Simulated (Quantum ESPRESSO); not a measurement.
## Collinear magnetic orders of EuO with Quantum ESPRESSO

Does EuO prefer parallel or opposed moments, or none?

Method: PBE with U = 4.8 eV on Eu f (atomic projectors); plane waves with SSSP 1.3 efficiency PBE potentials, no spin-orbit coupling, in Quantum ESPRESSO 7.5.

## Step 1: The starting structure

Symmetry: Fm-3m, No. 225, cubic system. The conventional cell has a = 5.144 Å, b = 5.144 Å, c = 5.144 Å, α = 90.00°, β = 90.00°, γ = 90.00°. Nearest to Eu lie 6 O at 2.57 Å. Nearest to O lie 6 Eu at 2.57 Å. Farther neighbours and most contacts between anions are not listed.

As a file:

```cif
data_structure
_symmetry_space_group_name_H-M 'P 1'
_symmetry_Int_Tables_number 1
_cell_length_a 3.6373
_cell_length_b 3.6373
_cell_length_c 3.6373
_cell_angle_alpha 60.000
_cell_angle_beta 60.000
_cell_angle_gamma 60.000
_cell_volume 34.03
loop_
_atom_site_label
_atom_site_type_symbol
_atom_site_fract_x
_atom_site_fract_y
_atom_site_fract_z
_atom_site_occupancy
Eu1 Eu 0.00000 0.00000 0.00000 1
O2 O 0.50000 0.50000 0.50000 1
```

The cell comes from the Crystallography Open Database.

## Step 2: Run 1, typed as ferro +

The signs are those of the starting moments on the seeded atoms, the atoms that are given a moment.

pw.in reads:

```
&CONTROL
  calculation = 'scf'
  prefix = 'pwscf'
  outdir = './tmp'
  pseudo_dir = './pseudo'
  disk_io = 'nowf'
  tprnfor = .true.
  tstress = .true.
/
&SYSTEM
  ibrav = 0
  nat = 2
  ntyp = 2
  ecutwfc = 55
  ecutrho = 440
  nbnd = 22
  occupations = 'smearing'
  smearing = 'fd'
  degauss = 0.00734986
  nspin = 2
  starting_magnetization(1) = 0.4118
  starting_magnetization(2) = 0
/
&ELECTRONS
  conv_thr = 4d-09
  electron_maxstep = 150
  mixing_beta = 0.3
/
ATOMIC_SPECIES
Eu    151.9640 Eu.paw.z_17.atompaw.wentzcovitch.v1.2.upf
O      15.9990 O.pbe-n-kjpaw_psl.0.1.UPF
CELL_PARAMETERS angstrom
   0.0000000000    2.5719500000    2.5719500000
   2.5719500000    0.0000000000    2.5719500000
   2.5719500000    2.5719500000    0.0000000000
ATOMIC_POSITIONS crystal
Eu      0.0000000000    0.0000000000    0.0000000000
O       0.5000000000    0.5000000000    0.5000000000
K_POINTS automatic
8 8 8 0 0 0
HUBBARD {atomic}
U Eu-4f 4.8000
```

Run with:

```bash
> OMP_NUM_THREADS=1 mpirun -n 4 pw.x -nk 4 -in pw.in > pw.out
```

The program printed:

```text
Program PWSCF v.7.5 starts

     file Eu.paw.z_17.atompaw.wentzcovitch.v1.2.upf: wavefunction(s)  6S 0P 5D 0D 4F 0F renormalized
     file O.pbe-n-kjpaw_psl.0.1.UPF: wavefunction(s)  2P renormalized
     Message from routine setup:
     using ibrav=0 with symmetry is DISCOURAGED, use correct ibrav instead

     K-points division:     npool     =       4
     Subspace diagonalization in iterative solution of the eigenvalue problem:

     G-vector sticks info
     --------------------
     sticks:   dense  smooth     PW     G-vecs:    dense   smooth      PW
     Sum        1417     721    211                35749    12627    2109

     Using Slab Decomposition

     bravais-lattice index     =            0
     lattice parameter (alat)  =       6.8735  a.u.
     unit-cell volume          =     229.6224 (a.u.)^3
     number of atoms/cell      =            2
     number of atomic types    =            2
     number of electrons       =        23.00
     number of Kohn-Sham states=           22
     kinetic-energy cutoff     =      55.0000  Ry
     charge density cutoff     =     440.0000  Ry
     scf convergence threshold =      4.0E-09
     mixing beta               =       0.3000
     number of iterations used =            8  plain     mixing
     Exchange-correlation= SLA  PW   PBX  PBC
                           (   1   4   3   4   0   0   0)
     Hubbard projectors: atomic
     Hubbard parameters of DFT+U (Dudarev formulation) in eV:
     U(Eu-4f) =  4.8000

     Internal variables: lda_plus_u =T, lda_plus_u_kind = 0

     Internal variables: orbital_resolved =F, hub_pot_fix =F, apply_U = F

     celldm(1)=   6.873475  celldm(2)=   0.000000  celldm(3)=   0.000000
     celldm(4)=   0.000000  celldm(5)=   0.000000  celldm(6)=   0.000000

     crystal axes: (cart. coord. in units of alat)
               a(1) = (   0.000000   0.707107   0.707107 )
               a(2) = (   0.707107   0.000000   0.707107 )
               a(3) = (   0.707107   0.707107   0.000000 )

     reciprocal axes: (cart. coord. in units 2 pi/alat)
               b(1) = ( -0.707107  0.707107  0.707107 )
               b(2) = (  0.707107 -0.707107  0.707107 )
               b(3) = (  0.707107  0.707107 -0.707107 )

     PseudoPot. # 1 for Eu read from file:
     Eu.paw.z_17.atompaw.wentzcovitch.v1.2.upf
     Pseudo is Projector augmented-wave + core cor, Zval = 17.0
     Generated using ATOMPAW code
     Shape of augmentation charge: BESSEL
     Using radial grid of 1109 points,  8 beta functions with:
                l(1) =   0
                l(2) =   0
                l(3) =   1
                l(4) =   1
                l(5) =   2
                l(6) =   2
                l(7) =   3
                l(8) =   3
     Q(r) pseudized with 0 coefficients

     PseudoPot. # 2 for O  read from file:
     O.pbe-n-kjpaw_psl.0.1.UPF
     Pseudo is Projector augmented-wave + core cor, Zval =  6.0
     Generated using "atomic" code by A. Dal Corso  v.5.0.99 svn rev. 10869
     Shape of augmentation charge: BESSEL
     Using radial grid of 1095 points,  4 beta functions with:
                l(1) =   0
                l(2) =   0
                l(3) =   1
                l(4) =   1
     Q(r) pseudized with 0 coefficients

     atomic species   valence    mass     pseudopotential
     Eu               17.00   151.96400     Eu( 1.00)
     O                 6.00    15.99900     O ( 1.00)

     Starting magnetic structure
     atomic species   magnetization
     Eu              0.412
     O               0.000

     48 Sym. Ops., with inversion, found

   Cartesian axes

     site n.     atom                  positions (alat units)
         1        Eu     tau(   1) = (   0.0000000   0.0000000   0.0000000  )
         2        O      tau(   2) = (   0.7071068   0.7071068   0.7071068  )

     number of k points=    29  Fermi-Dirac smearing, width (Ry)=  0.0073
                       cart. coord. in units 2pi/alat
        k(    1) = (   0.0000000   0.0000000   0.0000000), wk =   0.0019531
        k(    2) = (   0.0883883   0.0883883  -0.0883883), wk =   0.0156250
        k(    3) = (   0.1767767   0.1767767  -0.1767767), wk =   0.0156250
        k(    4) = (   0.2651650   0.2651650  -0.2651650), wk =   0.0156250
        k(    5) = (  -0.3535534  -0.3535534   0.3535534), wk =   0.0078125
        [... 24 further k-points ...]

     Dense  grid:    35749 G-vectors     FFT dimensions: (  45,  45,  45)

     Smooth grid:    12627 G-vectors     FFT dimensions: (  36,  36,  36)

     Generating pointlists ...
     new r_m :   0.2917 (alat units)  2.0049 (a.u.) for type    1
     new r_m :   0.2917 (alat units)  2.0049 (a.u.) for type    2

     Initial potential from superposition of free atoms

     starting charge      22.9953, renormalised to      23.0000

     STARTING HUBBARD OCCUPATIONS:

     =================== HUBBARD OCCUPATIONS ===================
     ------------------------ ATOM    1 ------------------------
     Tr[ns(  1)] (up, down, total) =   6.00000  0.00000  6.00000
     Atomic magnetic moment for atom   1 =   6.00000
     [... lines left out ...]
     Number of occupied Hubbard levels =    6.0000

     Atomic wfc used for Hubbard projectors are NOT orthogonalized

     Starting wfcs are   36 randomized atomic wfcs
     Checking if some PAW data can be deallocated...

     Self-consistent Calculation

     iteration #  1     ecut=    55.00 Ry     beta= 0.30
     Davidson diagonalization with overlap
     ethr =  1.00E-02,  avg # of iterations =  6.2

     =================== HUBBARD OCCUPATIONS ===================
     ------------------------ ATOM    1 ------------------------
     Tr[ns(  1)] (up, down, total) =   6.99244  0.02332  7.01576
     Atomic magnetic moment for atom   1 =   6.96911
     [... lines left out ...]
     Number of occupied Hubbard levels =    7.0158

     total energy              =    -684.23324091 Ry
     estimated scf accuracy    <       0.78940240 Ry

     total magnetization       =     7.00 Bohr mag/cell
     absolute magnetization    =     7.22 Bohr mag/cell

     iteration #  2     ecut=    55.00 Ry     beta= 0.30
     Davidson diagonalization with overlap
     ethr =  3.43E-03,  avg # of iterations =  1.9

     total energy              =    -684.37886533 Ry
     estimated scf accuracy    <       0.11988529 Ry

     total magnetization       =     7.00 Bohr mag/cell
     absolute magnetization    =     7.30 Bohr mag/cell

     iteration #  3     ecut=    55.00 Ry     beta= 0.30
     Davidson diagonalization with overlap
     ethr =  5.21E-04,  avg # of iterations =  2.2

     total energy              =    -684.41348404 Ry
     estimated scf accuracy    <       0.03852314 Ry

     total magnetization       =     7.00 Bohr mag/cell
     absolute magnetization    =     7.26 Bohr mag/cell

     [... further iterations left out ...]

     iteration #  9     ecut=    55.00 Ry     beta= 0.30
     Davidson diagonalization with overlap
     ethr =  3.33E-08,  avg # of iterations =  2.6

     total energy              =    -684.43247773 Ry
     estimated scf accuracy    <       0.00000541 Ry

     total magnetization       =     7.00 Bohr mag/cell
     absolute magnetization    =     7.21 Bohr mag/cell

     iteration # 10     ecut=    55.00 Ry     beta= 0.30
     Davidson diagonalization with overlap
     ethr =  2.35E-08,  avg # of iterations =  1.9

     total energy              =    -684.43247895 Ry
     estimated scf accuracy    <       0.00000006 Ry

     total magnetization       =     7.00 Bohr mag/cell
     absolute magnetization    =     7.21 Bohr mag/cell

     iteration # 11     ecut=    55.00 Ry     beta= 0.30
     Davidson diagonalization with overlap
     ethr =  2.50E-10,  avg # of iterations =  2.1

     total energy              =    -684.43247896 Ry
     estimated scf accuracy    <       0.00000002 Ry

     total magnetization       =     7.00 Bohr mag/cell
     absolute magnetization    =     7.21 Bohr mag/cell

     iteration # 12     ecut=    55.00 Ry     beta= 0.30
     Davidson diagonalization with overlap
     ethr =  7.90E-11,  avg # of iterations =  2.0

     Magnetic moment per site  (integrated on atomic sphere of radius R)
     atom   1 (R=0.292)  charge= 13.8583  magn=  6.7056
     atom   2 (R=0.292)  charge=  6.4880  magn= -0.0911

     End of self-consistent calculation

     =================== HUBBARD OCCUPATIONS ===================
     ------------------------ ATOM    1 ------------------------
     Tr[ns(  1)] (up, down, total) =   6.87260  0.02440  6.89700
     Atomic magnetic moment for atom   1 =   6.84820
     [... lines left out ...]
     Number of occupied Hubbard levels =    6.8970

     [... lines left out ...]
     the Fermi energy is    13.5829 ev

!    total energy              =    -684.43247897 Ry
     total all-electron energy =      -793.279371 Ry
     estimated scf accuracy    <          3.3E-10 Ry
     smearing contrib. (-TS)   =      -0.00069578 Ry
     internal energy E=F+TS    =    -684.43178319 Ry

     The total energy is F=E-TS. E is the sum of the following terms:
     one-electron contribution =     -66.93405521 Ry
     hartree contribution      =      53.89728175 Ry
     xc contribution           =     -28.95633448 Ry
     ewald contribution        =    -176.16117722 Ry
     Hubbard energy            =       0.02631043 Ry
     one-center paw contrib.   =    -466.30380846 Ry

     total magnetization       =     7.00 Bohr mag/cell
     absolute magnetization    =     7.21 Bohr mag/cell

     convergence has been achieved in  12 iterations

     Forces acting on atoms (cartesian axes, Ry/au):

     atom    1 type  1   force =     0.00000000    0.00000000    0.00000000
     atom    2 type  2   force =     0.00000000    0.00000000    0.00000000

     Total force =     0.000000     Total SCF correction =     0.000000

     Computing stress (Cartesian axis) and pressure

          total   stress  (Ry/bohr**3)                   (kbar)     P=        3.15
   0.00002140  -0.00000000   0.00000000            3.15       -0.00        0.00
  -0.00000000   0.00002140  -0.00000000           -0.00        3.15       -0.00
   0.00000000   0.00000000   0.00002140            0.00        0.00        3.15

=------------------------------------------------------------------------------=
   JOB DONE.
=------------------------------------------------------------------------------=
```

Run time: 31 s. Hardware: 4 MPI ranks of Arm Neoverse V1, shared host; peak memory 0.66 GiB; 2.1 min of CPU time.

Spin moment in the atom's sphere by atom:

| atom | spin moment in the atom's sphere (μB) |
| --- | --- |
| Eu1 | 6.71 |
| O2 | -0.09 |

Numbers from this step:

- smearing term TS: 0.009467 eV
- pressure: 0.3148 GPa
- magnetization: 7 μB
- absolute magnetization: 7.211 μB
- final state: ferromagnetic

(Part 1 of 2 ends here.)

[Logs and program files are shortened in this print: banners, set-up blocks, solver, clock and traceback lines can be left out without a mark of their own.]

[Logs are printed without paths, hosts, clocks, repeated set-up lines and the standing remarks that a program may print on its own settings, such as how far it seeks lower states.]

[Hosts, paths, dates, database ids (printed as entryN), source tags and the programs' standing remarks are cut or masked in the printed files.]

[Where a cell is said to come from a database of computed structures, the database is the Materials Project.]
